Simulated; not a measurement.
# H on Ti(0001): change of the work function, part 3 of 5

How does H on the fcc site change the work function of Ti(0001) as the layer fills?

Plane-wave DFT, PBE, built-in PAW (the session's first sound run).

So far, work function, upper face (eV): step 2 (the clean slab) 4.37; step 3 (37 atoms, coverage 0.111 ML, cell 3x3) 4.36.

**4. The covered slab, k-mesh 6×6×1, coverage 0.25 ML**

System of this step: H/Ti(0001). The cell holds 17 atoms: 16 Ti and 1 H. Its edges and angles: a = 5.900 Å, b = 5.900 Å, c = 25.786 Å, α = 90.0°, β = 90.0°, γ = 60.0°. Vacuum lies along c.

Another coverage, to see how the dipoles act on each other as their distance changes.

input.yaml reads:

```yaml
crystal:
  lattice:
    - [5.9, 0.0, 0.0]
    - [2.95, 5.1095498824, 0.0]
    - [0.0, 0.0, 25.7857247191]
  atoms:
    - { symbol: Ti, position: [0.3333333333, 0.3333333333, 0.3490303297] }
    - { symbol: Ti, position: [0.0, 0.0, 0.439867412] }
    - { symbol: Ti, position: [0.3333333333, 0.3333333333, 0.5333417649] }
    - { symbol: Ti, position: [0.0, 0.0, 0.6174454672] }
    - { symbol: Ti, position: [0.3333333333, 0.8333333333, 0.3490303297] }
    - { symbol: Ti, position: [0.0, 0.5, 0.439867412] }
    - { symbol: Ti, position: [0.3333333333, 0.8333333333, 0.5333417649] }
    - { symbol: Ti, position: [0.0, 0.5, 0.6174454672] }
    - { symbol: Ti, position: [0.8333333333, 0.3333333333, 0.3490303297] }
    - { symbol: Ti, position: [0.5, 0.0, 0.439867412] }
    - { symbol: Ti, position: [0.8333333333, 0.3333333333, 0.5333417649] }
    - { symbol: Ti, position: [0.5, 0.0, 0.6174454672] }
    - { symbol: Ti, position: [0.8333333333, 0.8333333333, 0.3490303297] }
    - { symbol: Ti, position: [0.5, 0.5, 0.439867412] }
    - { symbol: Ti, position: [0.8333333333, 0.8333333333, 0.5333417649] }
    - { symbol: Ti, position: [0.5, 0.5, 0.6174454672] }
    - { symbol: H, position: [0.1666666667, 0.1666666667, 0.6509696703] }
kpoints:
  mp_grid: { grid: [6, 6, 1] }
hamiltonian:
  xc: pbe
scf:
  occupations: { method: fermi_dirac, width: 0.1 }
  convergence: { dr2_threshold: 1.0e-08 }
efield:
  axis: 3
  dipole_correction: true
  ramp_position: 0.97
  ramp_width: 0.06
relax:
  f_tol: 0.02
  max_steps: 60
  constraints: [{ sites: [0, 1, 4, 5, 8, 9, 12, 13] }]
output:
  bader: true
  dos: { projected: true, e_range: [-8, 4] }
  write_potential: true
  write_density: true
  volumetric_format: npy
  elf: true
```

Started as:

```bash
$ dft run input.yaml --threads 8 --pin off --max-ram 12288MiB --backend cpu --events-out ev --progress --plain --runs-dir out
```

Numbers of over 12 decimals in the logs are rounded to 6 here.

Output:

```text
[...]
Crystal: 17 atoms, lattice volume = 777.345 Å³
Basis set: ecut = 420 eV, 15123 PW (Γ), exchange–correlation on 80×80×360 points (8 copies of the dense FFT grid, shifted against one another)
Bands: 116, of which v1, the nominal top of the filled ones, is band 97 counted from 1 (96 counted from 0)
Symmetry: 6 space group operations
[...]
k-points: 7 of 36 (time reversal used)
[...]
SCF iter   1: F=—  HF=-40004.419883 eV  |F-HF|=—  |Δ(HF+E_count)|=         —  Δρ=6.83e-3  dr2=3.40e0  ethr=1.77e-3  p=0.022 e·Å  D=5.11e-3 V/Å  ΔV_dip=-0.13 eV  dr2_dipole=1.17e0  V_vac-E_F(+/−)=3.97/4.10 eV  ⟨swp⟩=9.4  Hψ=3784  notcnv=0
[...]
SCF iter  10: F=-40004.378039 eV  HF=-40004.378039 eV  |F-HF|=1.50e-8  |Δ(HF+E_count)|=   8.47e-8  Δρ=5.97e-7  dr2=3.78e-9  ethr=5.18e-12  p=0.024 e·Å  D=5.67e-3 V/Å  ΔV_dip=-0.15 eV  dr2_dipole=1.60e-10  V_vac-E_F(+/−)=4.27/4.42 eV  ⟨swp⟩=12.7  Hψ=6674  notcnv=0
SCF 1 converged in 10 iterations: F = -40004.378039 eV  dr2 = 3.78e-9
  Residual-converged pass: ⟨swp⟩=1.1  Hψ=841  notcnv=0  max |occ|·‖R‖ = 7.0e-9 eV (tolerance 1.0e-8 eV)  dr2=3.78e-9  dr2_onsite=1.36e-10  max |Δocc| = 1.4e-11
[...]
relax step   1: F+E_penalty+E_count = -40004.37803938 eV  Δ(F+E_penalty+E_count) = +0.000e0 eV  max|allowed force component| = 5.800e-1 eV/Å  Δτ_max = 0.0000 Å  (10 SCF iters, accepted)
[...]
SCF iter  10: F=-40004.442282 eV  HF=-40004.442282 eV  |F-HF|=5.75e-9  |Δ(HF+E_count)|=   1.15e-8  Δρ=2.99e-7  dr2=1.33e-9  ethr=5.18e-12  p=0.019 e·Å  D=4.47e-3 V/Å  ΔV_dip=-0.12 eV  dr2_dipole=7.66e-13  V_vac-E_F(+/−)=4.30/4.42 eV  ⟨swp⟩=14.1  Hψ=6661  notcnv=0
SCF 2 converged in 10 iterations: F = -40004.442282 eV  dr2 = 1.33e-9
relax step   2: F+E_penalty+E_count = -40004.44228169 eV  Δ(F+E_penalty+E_count) = -6.424e-2 eV  max|allowed force component| = 1.590e-1 eV/Å  Δτ_max = 0.1949 Å  (10 SCF iters, accepted)
SCF iter   1: F=—  HF=-40004.453372 eV  |F-HF|=—  |Δ(HF+E_count)|=         —  Δρ=2.21e-3  dr2=3.90e-1  ethr=7.63e-4  p=0.019 e·Å  D=4.47e-3 V/Å  ΔV_dip=-0.12 eV  dr2_dipole=5.61e-2  V_vac-E_F(+/−)=4.30/4.41 eV  ⟨swp⟩=2.1  Hψ=1214  notcnv=0
[...]
SCF iter   9: F=-40004.445778 eV  HF=-40004.445778 eV  |F-HF|=5.35e-9  |Δ(HF+E_count)|=   2.26e-8  Δρ=3.71e-7  dr2=1.82e-9  ethr=5.18e-12  p=0.019 e·Å  D=4.34e-3 V/Å  ΔV_dip=-0.11 eV  dr2_dipole=1.61e-10  V_vac-E_F(+/−)=4.30/4.42 eV  ⟨swp⟩=11.3  Hψ=6073  notcnv=0
SCF 3 converged in 9 iterations: F = -40004.445778 eV  dr2 = 1.82e-9
relax step   3: F+E_penalty+E_count = -40004.44577847 eV  Δ(F+E_penalty+E_count) = -3.497e-3 eV  max|allowed force component| = 1.007e-2 eV/Å  Δτ_max = 0.0301 Å  (9 SCF iters, accepted)
[...]
SCF converged after 9 iterations
Free energy (F): -40004.445778 eV
[...]
Internal energy: -40003.462106 eV  (E = F + TS)
E sigma→0 (E₀):  -40003.953942 eV
Entropy (-TS):   -0.983673 eV (-57.863 meV/atom)
Fermi energy:    2.130331 eV
Dipole field:    D = 0.004344 V/Å  (p = 0.018660 e·Å, saw-weighted, corrected)
Work function:   Φ+ = 4.3047 eV   Φ− = 4.4167 eV
[...]
--- Forces (eV/Å), atoms counted from 1 ---
  atom   1  Ti     0.01096404     0.00633009     0.60601103
  atom   2  Ti     0.00077741     0.00044884    -0.59378792
  atom   3  Ti    -0.00716236    -0.00413519    -0.00858635
  atom   4  Ti    -0.00808400    -0.00466730     0.01007435
  atom   5  Ti     0.00000000    -0.01266018     0.60601103
  atom   6  Ti    -0.00000000    -0.00089767    -0.59378792
  atom   7  Ti     0.00000000     0.00827038    -0.00858635
  atom   8  Ti     0.00000000     0.00933460     0.01007435
  atom   9  Ti    -0.01096404     0.00633009     0.60601103
  atom  10  Ti    -0.00077741     0.00044884    -0.59378792
  atom  11  Ti     0.00716236    -0.00413519    -0.00858635
  atom  12  Ti     0.00808400    -0.00466730     0.01007435
  atom  13  Ti     0.00000000     0.00000000     0.58778440
  atom  14  Ti    -0.00000000    -0.00000000    -0.61718369
  atom  15  Ti    -0.00000000     0.00000000     0.00155925
  atom  16  Ti     0.00000000    -0.00000000    -0.00547402
  atom  17  H     -0.00000000     0.00000000    -0.00780769
  max |Σ_I F_I| component: 1.16e-5 eV/Å
--- Band table (eV; the first three rows and the last of 7) ---
  k-point 0: bands = [... 93 lower, 2.2216, 2.3894, 2.5520, 2.6124, 2.6124, 2.6314, 2.7754, 2.7754, ... 15 higher]
  k-point 1: bands = [... 93 lower, 2.2155, 2.3079, 2.3968, 2.4555, 2.4672, 2.4793, 2.6483, 2.6869, ... 15 higher]
  k-point 2: bands = [... 93 lower, 2.0263, 2.0845, 2.1457, 2.1463, 2.1921, 2.2787, 2.3576, 2.4064, ... 15 higher]
  k-point 6: bands = [... 93 lower, 1.7604, 1.7746, 1.7868, 1.8252, 1.8361, 2.0751, 2.0921, 2.1050, ... 15 higher]
--- Relaxed structure (3 steps of the walk, 3 accepted, 0 SCFs on fresh bases) ---
  F+E_penalty+E_count = -40004.44577847 eV   max|allowed force component| = 1.007e-2 eV/Å
  atoms:
    - { symbol: Ti, position: [0.333333, 0.333333, 0.3490303297] }
    - { symbol: Ti, position: [2.6667121670171395e-17, 2.66671216701714e-17, 0.439867] }
    - { symbol: Ti, position: [0.332647, 0.332647, 0.533164] }
    - { symbol: Ti, position: [0.00174443, 0.00174443, 0.618285] }
    - { symbol: Ti, position: [0.333333, 0.833333, 0.3490303297] }
    - { symbol: Ti, position: [5.551115123125783e-17, 0.5, 0.439867] }
    - { symbol: Ti, position: [0.332647, 0.834707, 0.533164] }
    - { symbol: Ti, position: [0.00174443, 0.496511, 0.618285] }
    - { symbol: Ti, position: [0.833333, 0.333333, 0.3490303297] }
    - { symbol: Ti, position: [0.5, 2.66671216701714e-17, 0.439867] }
    - { symbol: Ti, position: [0.834707, 0.332647, 0.533164] }
    - { symbol: Ti, position: [0.496511, 0.00174443, 0.618285] }
    - { symbol: Ti, position: [0.833333, 0.833333, 0.3490303297] }
    - { symbol: Ti, position: [0.500000, 0.5, 0.439867] }
    - { symbol: Ti, position: [0.833333, 0.833333, 0.532953] }
    - { symbol: Ti, position: [0.500000, 0.5, 0.615919] }
    - { symbol: H, position: [0.166667, 0.166667, 0.659607] }
--- Bader charges: 17 sites ---
  site symbol  charge [e]  shift [e]
     0     Ti     -0.0549     0.0000
     1     Ti      0.0382     0.0000
     2     Ti      0.1424     0.0000
     3     Ti      0.1130     0.0000
     4     Ti     -0.0549     0.0000
     5     Ti      0.0379     0.0000
     6     Ti      0.1424     0.0000
     7     Ti      0.1131     0.0000
     8     Ti     -0.0549     0.0000
     9     Ti      0.0379     0.0000
    10     Ti      0.1424     0.0000
    11     Ti      0.1131     0.0000
    12     Ti     -0.0518     0.0000
    13     Ti      0.0671     0.0000
    14     Ti      0.0647     0.0000
    15     Ti     -0.1256     0.0000
    16      H     -0.6697     0.0001
  estimated error of the sums over rays = 1.0e-3 e
```

Wall time 89 s (8 threads of Intel Xeon Platinum 8259CL at 2.50GHz (Skylake/Cascade Lake), shared host); peak memory 3.2 GiB; 11 min of CPU time.

Step by step:

| step | energy less that of the first step (eV) | largest force component (eV/Å) |
| --- | --- | --- |
| 1 | 0.0000 | 0.5800 |
| 2 | -0.0642 | 0.1590 |
| 3 | -0.0677 | 0.0101 |

The run keeps the 6 symmetry operations that it works with, so distortions that break them were not tested.

The atoms that moved most (Å):

| atom | dx | dy | dz | length |
| --- | --- | --- | --- | --- |
| H17 | 0.000 | 0.000 | 0.223 | 0.223 |
| Ti16 | 0.000 | 0.000 | -0.039 | 0.039 |
| Ti4 | 0.015 | 0.009 | 0.022 | 0.028 |
| Ti12 | -0.015 | 0.009 | 0.022 | 0.028 |
| Ti8 | 0.000 | -0.018 | 0.022 | 0.028 |
| Ti15 | 0.000 | 0.000 | -0.010 | 0.010 |
| Ti11 | 0.006 | -0.004 | -0.005 | 0.008 |
| Ti3 | -0.006 | -0.004 | -0.005 | 0.008 |

Final coordinates:

```xyz
17
Lattice="5.9000 0.0000 0.0000 2.9500 5.1095 0.0000 0.0000 0.0000 25.7857" Properties=species:S:1:pos:R:3
Ti    2.9500    1.7032    9.0000
Ti    0.0000    0.0000   11.3423
Ti    2.9439    1.6997   13.7480
Ti    0.0154    0.0089   15.9429
Ti    4.4250    4.2580    9.0000
Ti    1.4750    2.5548   11.3423
Ti    4.4250    4.2650   13.7480
Ti    1.4750    2.5369   15.9429
Ti    5.9000    1.7032    9.0000
Ti    2.9500    0.0000   11.3423
Ti    5.9061    1.6997   13.7480
Ti    2.9346    0.0089   15.9429
Ti    7.3750    4.2580    9.0000
Ti    4.4250    2.5548   11.3423
Ti    7.3750    4.2580   13.7426
Ti    4.4250    2.5548   15.8819
H     1.4750    0.8516   17.0084
```

This step gave:

| Quantity | Value |
| --- | --- |
| energy at zero smearing | -40003.9539 eV |
| work function, upper face | 4.305 eV |
| work function, lower face | 4.417 eV |
| dipole along the normal | 0.01866 e·Å |
| step between the vacuum levels | -0.1120 eV |

The density of states has structure finer than the step of the table below, so its rows give means over 0.2 eV, whole bins alone (the curve runs from -8 to 0.66 eV). Peaks (eV: height): -1.26: 47.3, -1.20: 51.5, -0.72: 63.7, -0.36: 52.7, -0.06: 58.3, 0.00: 49.7, 0.39: 46.8.

Table of density of states by energy, zero at the Fermi level; means over each step:

| energy (eV) | density of states (states/eV a cell) |
| --- | --- |
| -6.2 | 0 |
| -6.0 | 0.0961 |
| -5.8 | 1.31 |
| -5.6 | 1.48 |
| -5.4 | 2.17 |
| -5.2 | 6.30 |
| -5.0 | 2.11 |
| -4.8 | 1.57 |
| -4.6 | 1.64 |
| -4.4 | 2.50 |
| -4.2 | 2.25 |
| -4.0 | 2.83 |
| -3.8 | 4.57 |
| -3.6 | 2.56 |
| -3.4 | 3.94 |
| -3.2 | 2.38 |
| -3.0 | 7.15 |
| -2.8 | 8.95 |
| -2.6 | 5.82 |
| -2.4 | 14.2 |
| -2.2 | 14.2 |
| -2.0 | 19.6 |
| -1.8 | 21.4 |
| -1.6 | 20.7 |
| -1.4 | 14.3 |
| -1.2 | 26.6 |
| -1.0 | 20.3 |
| -0.8 | 41.9 |
| -0.6 | 22.3 |
| -0.4 | 18.9 |
| -0.2 | 22.6 |
| 0.0 | 37.7 |
| 0.2 | 30.8 |
| 0.4 | 36.6 |

Projected DOS per atom over height of the atomic layer and energy from the Fermi level. Layers: Ti4 Ti4 Ti4 Ti4 H from below.

Values in states/eV, 22 rows by 5 columns, each cell a mean:
```
2.55 1.79 1.55 2.25 0.02
2.72 1.50 1.15 2.07 0.03
1.73 0.84 0.78 1.41 0.02
1.77 2.00 1.73 1.79 0.13
1.43 1.07 1.24 1.25 0.06
0.90 1.15 1.20 0.92 0.05
1.07 1.33 1.43 1.18 0.09
0.66 1.03 1.15 0.79 0.07
0.40 0.53 0.54 0.43 0.09
0.33 0.37 0.34 0.32 0.12
0.20 0.21 0.23 0.14 0.08
0.24 0.22 0.32 0.14 0.21
0.13 0.17 0.19 0.06 0.18
0.07 0.17 0.08 0.04 0.18
0.08 0.15 0.08 0.29 1.13
0.02 0.05 0.09 0.23 0.63
0.01 0.03 0.06 0.09 0.16
0.00 0.00 0.00 0.00 0.00
0.00 0.00 0.00 0.00 0.00
0.00 0.00 0.00 0.00 0.00
0.00 0.00 0.00 0.00 0.00
0.00 0.00 0.00 0.00 0.00
```
Columns: height of the atomic layer (Å) from 9 to 17.0 (not evenly spaced); rows upwards: energy from the Fermi level (eV) from -7.96 to 0.645.

ELF in the ca plane at fractional y = 0.000, with atoms of Ti within 0.2 Å of it. It is the smooth field of the valence electrons, not physical close to the nuclei.

Ten even steps from '0' (0.00) to '9' (0.76), each cell a mean:
```
66785266475267789537558300000000000000000000
22344226752243234423664111100000000000000000
12213422222421221332222233210000000000000000
23312553335521331255434565421000000000000000
23212542224521221244222344321000000000000000
12224323431332222322442112210000000000000000
44565247773255567525776200000000000000000000
78886274166268999537328400000000000000000000
66785266475267789536548300000000000000000000
22344226752243234424674112100000000000000000
12213422222431221332221366410000000000000000
23312553335521331255324798520000000000000000
23212542224521221243212687520000000000000000
12224323431332222322442133210000000000000000
44565247773255557525776201000000000000000000
78886274166268899537218400000000000000000000
```
Columns run along c (16.0 Å, from fractional 0.33 to 0.95 of the cell), rows up along a (5.9 Å). Atoms in or near the plane, at fractional coordinates: Ti at (0.44, 0.00), Ti at (0.62, 0.00), Ti at (0.44, 0.50), Ti at (0.62, 0.50).

Valence density in the ca plane at fractional y = 0.000, with atoms of Ti within 0.2 Å of it. It is the smooth field of the valence electrons, not physical close to the nuclei.

Ten steps, logarithmic in the rise over the least value, from '0' (0.00 × 1e0 e/Å³) to '9' (9.69 × 1e0 e/Å³), each cell a mean:
```
22222369985222222247997410000000000000000000
22222246763222222224674210000000000000000000
23322223332222332222332110000000000000000000
34432222222223443222221110000000000000000000
34322222222222333222222110000000000000000000
22222234542222232223553110000000000000000000
22222258874222222236886310000000000000000000
12222379996222222248998410000000000000000000
22222369985222222247997410000000000000000000
22222246763222222235775210000000000000000000
23322223332222332222332211000000000000000000
34432222222223443222222221000000000000000000
34322222222223333222222211000000000000000000
22222234542222232223553210000000000000000000
22222258874222222236886310000000000000000000
12222379996222222248998410000000000000000000
```
Columns run along c (16.0 Å, from fractional 0.33 to 0.95 of the cell), rows up along a (5.9 Å). Atoms in or near the plane, at fractional coordinates: Ti at (0.44, 0.00), Ti at (0.62, 0.00), Ti at (0.44, 0.50), Ti at (0.62, 0.50).

Electrostatic potential energy in the ca plane at fractional y = 0.000, with atoms of Ti within 0.2 Å of it. With pseudopotentials it is smooth inside the atoms' cores, unlike the true potential.

Ten even steps from '0' (-35 eV) to '9' (6 eV), each cell a mean:
```
99998720003899999851001589999999999999999999
88888852136888888874224789999999999999999999
76678887678887667888767899999999999999999999
64578998889986446899888999999999999999999999
65578988788987557888888999999999999999999999
87788874457888778886446899999999999999999999
88898730014899889862002689999999999999999999
99998720003799999851000489999999999999999999
99998720003899999851001589999999999999999999
88888852136888888874214789999999999999999999
76678887678887667887667899999999999999999999
64568998889986446898888999999999999999999999
65578988788987557888778899999999999999999999
87788874457888778886435899999999999999999999
88898730014899889862002689999999999999999999
99998720003799999850000489999999999999999999
```
Columns run along c (16.0 Å, from fractional 0.33 to 0.95 of the cell; values clipped at the 3rd and 97th percentile), rows up along a (5.9 Å). Atoms in or near the plane, at fractional coordinates: Ti at (0.44, 0.00), Ti at (0.62, 0.00), Ti at (0.44, 0.50), Ti at (0.62, 0.50).

The relaxation took 3 steps and lowered the energy by 0.068 eV; the largest force on the free atoms ends at 0.010 eV/Å.

By hand: a sheet of dipoles makes a step −p/(ε₀A) in the electron's potential. With e/ε₀ = 180.95 V·Å, p = 0.01866 e·Å and A = 30.15 Å², that is −180.95 × (0.01866) / 30.15 = -0.112 eV, and the two vacuum levels of the run differ by -0.112 eV.

The covered face has 4.30 eV, -0.07 eV against the clean one; the bare back face has moved by -0.01 eV, a measure of how thin the slab is.

**5. Adsorbate added, k-mesh 6×6×1, coverage 0.5 ML**

System of this step: H/Ti(0001). The cell holds 18 atoms: 16 Ti and 2 H. Cell: a = 5.900 Å, b = 5.900 Å, c = 25.786 Å, α = 90.0°, β = 90.0°, γ = 60.0°. Vacuum lies along c.

Another coverage, to see how the dipoles act on each other as their distance changes.

Changes to input.yaml since step 4:

```diff
@@ -23,2 +23,3 @@
     - { symbol: H, position: [0.1666666667, 0.1666666667, 0.6509696703] }
+    - { symbol: H, position: [0.6666666667, 0.1666666667, 0.6509696703] }
 kpoints:
@@ -45,2 +46 @@
   volumetric_format: npy
-  elf: true
```

Output:

```text
[...]
Crystal: 18 atoms, lattice volume = 777.345 Å³
Basis set: ecut = 420 eV, 15123 PW (Γ), exchange–correlation on 80×80×360 points (8 copies of the dense FFT grid, shifted against one another)
Bands: 117, of which v1, the nominal top of the filled ones, is band 97 counted from 1 (96 counted from 0)
Symmetry: 4 space group operations
[...]
2     Ti      0.1386     0.0000
     3     Ti      0.3596     0.0000
     4     Ti     -0.0528     0.0000
     5     Ti      0.0596     0.0000
     6     Ti      0.0621     0.0000
     7     Ti      0.1165     0.0000
[...]
14     Ti      0.0621     0.0000
    15     Ti      0.1165     0.0000
    16      H     -0.6589     0.0001
    17      H     -0.6589     0.0001
  estimated error of the sums over rays = 6.9e-4 e
[key lines of the parts left out:]
SCF converged after 9 iterations
Free energy (F): -40021.420664 eV
Fermi energy:    2.149404 eV
Dipole field:    D = 0.004716 V/Å  (p = 0.020261 e·Å, saw-weighted, corrected)
Work function:   Φ+ = 4.2898 eV   Φ− = 4.4114 eV
```

Elapsed: 2 min, on 8 threads; peak memory 4 GiB; 16 min of CPU time.

Relaxation path:

| step | energy less that of the first step (eV) | largest force component (eV/Å) |
| --- | --- | --- |
| 1 | 0.0000 | 0.5670 |
| 2 | -0.1148 | 0.1605 |
| 3 | -0.1218 | 0.0128 |

The run keeps the 4 symmetry operations that it works with, so distortions that break them were not tested.

The atoms that moved most (Å):

| atom | dx | dy | dz | length |
| --- | --- | --- | --- | --- |
| H18 | 0.000 | 0.001 | 0.211 | 0.211 |
| H17 | 0.000 | 0.001 | 0.211 | 0.211 |
| Ti4 | 0.000 | 0.014 | 0.044 | 0.046 |
| Ti12 | 0.000 | 0.014 | 0.044 | 0.046 |
| Ti16 | 0.000 | -0.026 | -0.002 | 0.026 |
| Ti8 | 0.000 | -0.026 | -0.002 | 0.026 |
| Ti7 | 0.000 | 0.004 | -0.012 | 0.013 |
| Ti15 | 0.000 | 0.004 | -0.012 | 0.013 |

Final coordinates:

```xyz
18
Lattice="5.9000 0.0000 0.0000 2.9500 5.1095 0.0000 0.0000 0.0000 25.7857" Properties=species:S:1:pos:R:3
Ti    2.9500    1.7032    9.0000
Ti    0.0000    0.0000   11.3423
Ti    2.9500    1.6975   13.7488
Ti    0.0000    0.0139   15.9650
Ti    4.4250    4.2580    9.0000
Ti    1.4750    2.5548   11.3423
Ti    4.4250    4.2621   13.7408
Ti    1.4750    2.5288   15.9197
Ti    5.9000    1.7032    9.0000
Ti    2.9500    0.0000   11.3423
Ti    5.9000    1.6975   13.7488
Ti    2.9500    0.0139   15.9650
Ti    7.3750    4.2580    9.0000
Ti    4.4250    2.5548   11.3423
Ti    7.3750    4.2621   13.7408
Ti    4.4250    2.5288   15.9197
H     1.4750    0.8522   16.9970
H     4.4250    0.8522   16.9970
```

The relaxation took 3 steps and lowered the energy by 0.12 eV; the largest force on the free atoms ends at 0.013 eV/Å.

The covered face has 4.29 eV, -0.08 eV against the clean one; the bare back face has moved by -0.01 eV, a measure of how thin the slab is.

(Continued in part 4 of 5.)

[Logs are printed without paths, hosts, clocks, repeated set-up lines and the standing remarks that a program may print on its own settings, such as how far it seeks lower states.]

[Hosts, paths, dates, database ids (printed as entryN), source tags and the programs' standing remarks are cut or masked in the printed files.]

[Maps of the electrostatic potential energy from the program leave out the sawtooth potential of an applied field or a dipole correction, so their vacuum need not be flat; planar profiles and work functions include it.]

[The density of states shown here was stored with 400 of the rows of the run's finer table, so its peaks can read low, often by over a quarter, or be missed, and its means over a window can be off by a tenth or more.]
